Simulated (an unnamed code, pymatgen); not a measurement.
**Powder pattern of ZrZn3Fe2**

Space group P6/mmm (no. 191), a = 4.8482 Å, c = 4.1796 Å.

```
site  atom    x    y    z
  1a    Zr    0    0    0
  3g    Zn    0  1/2  1/2
  2c    Fe  2/3  1/3    0
```

The structure is made up (other elements in a known structure type) and was relaxed with DFT (PBEsol) in that symmetry; it need not be stable.

Predict the lines for neutrons of λ = 1.1545 Å, 1° to 75° (lines of intensity 1 or more), with no thermal factor.

| 2θ (°) | d (Å) | I | hkl |
| --- | --- | --- | --- |
| 15.804 | 4.1987 | 12.3 | 100 |
| 15.877 | 4.1796 | 5.2 | 001 |
| 22.475 | 2.9622 | 2.2 | 101 |
| 27.552 | 2.4241 | 27.3 | 110 |
| 31.920 | 2.0993 | 10.8 | 200 |
| 31.957 | 2.0970 | 100.0 | 111 |
| 32.069 | 2.0898 | 30.5 | 002 |
| 35.842 | 1.8760 | 30.0 | 201 |
| 35.943 | 1.8709 | 5.1 | 102 |
| 42.661 | 1.5870 | 3.7 | 210 |
| 42.778 | 1.5828 | 24.2 | 112 |
| 45.795 | 1.4836 | 1.2 | 211 |
| 45.878 | 1.4811 | 11.2 | 202 |
| 48.718 | 1.3996 | 9.7 | 300 |
| 51.565 | 1.3271 | 42.8 | 301 |
| 54.354 | 1.2639 | 5.0 | 212 |
| 56.882 | 1.2121 | 33.7 | 220 |
| 57.095 | 1.2079 | 36.3 | 113 |
| 59.432 | 1.1645 | 2.1 | 310 |
| 59.455 | 1.1641 | 2.8 | 221 |
| 59.524 | 1.1629 | 14.0 | 302 |
| 59.639 | 1.1608 | 12.6 | 203 |
| 66.725 | 1.0497 | 3.1 | 400 |
| 66.811 | 1.0485 | 53.1 | 222 |
| 67.069 | 1.0449 | 8.8 | 004 |
| 69.084 | 1.0181 | 10.2 | 401 |
| 69.148 | 1.0172 | 3.5 | 312 |
| 69.401 | 1.0140 | 1.7 | 104 |
| 71.553 | 0.9874 | 26.3 | 303 |
| 73.636 | 0.9632 | 1.6 | 320 |
| 73.966 | 0.9596 | 10.4 | 114 |

The strongest lines are 111 at 31.96°, 222 at 66.81° and 301 at 51.56°. Calculated with pymatgen: kinematic powder neutron diffraction, constant wavelength, bound coherent scattering lengths of natural elements, Lorentz factor 1/(sin² θ cos θ), nuclear scattering alone.

Intensity goes as |F|² × multiplicity × Lorentz factor, with F = Σ b exp(−B s²) × Σ exp 2πi(hx + ky + lz) over the elements, s = sin θ/λ (b in fm):

| hkl | s (Å⁻¹) | Zr: b·T × phase sum | Zn: b·T × phase sum | Fe: b·T × phase sum | abs F | m | L | I |
| --- | --- | --- | --- | --- | --- | --- | --- | --- |
| 111 | 0.238 | 7.16 × (1.00) | 5.68 × (1.00) | 9.45 × (2.00) | 31.7 | 12 | 13.7 | 100.0 |
| 200 | 0.238 | 7.16 × (1.00) | 5.68 × (3.00) | 9.45 × (-1.00) | 14.7 | 6 | 13.8 | 10.8 |
| 112 | 0.316 | 7.16 × (1.00) | 5.68 × (-1.00) | 9.45 × (2.00) | 20.4 | 12 | 8.1 | 24.3 |

For 111, |F| is 74 % of what all atoms in phase would give; for 200 it is 34 %.

Measured cost of the runs behind these results (ZrZn3Fe2), all on 4 threads of Arm Neoverse V1, shared host:

| program | run | level | atoms | k-mesh | cutoff | wall time |
| --- | --- | --- | --- | --- | --- | --- |
| pymatgen | neutron powder pattern | – | – | – | – | 1.5 s |
| unnamed code | cell relaxation | PBEsol, spin-polarised | 6 | 6×6×7 | 420 eV | 37 s |

[Logs are printed without paths, hosts, clocks, repeated set-up lines and the standing remarks that a program may print on its own settings, such as how far it seeks lower states.]

[A formula made up here can match a known compound.]
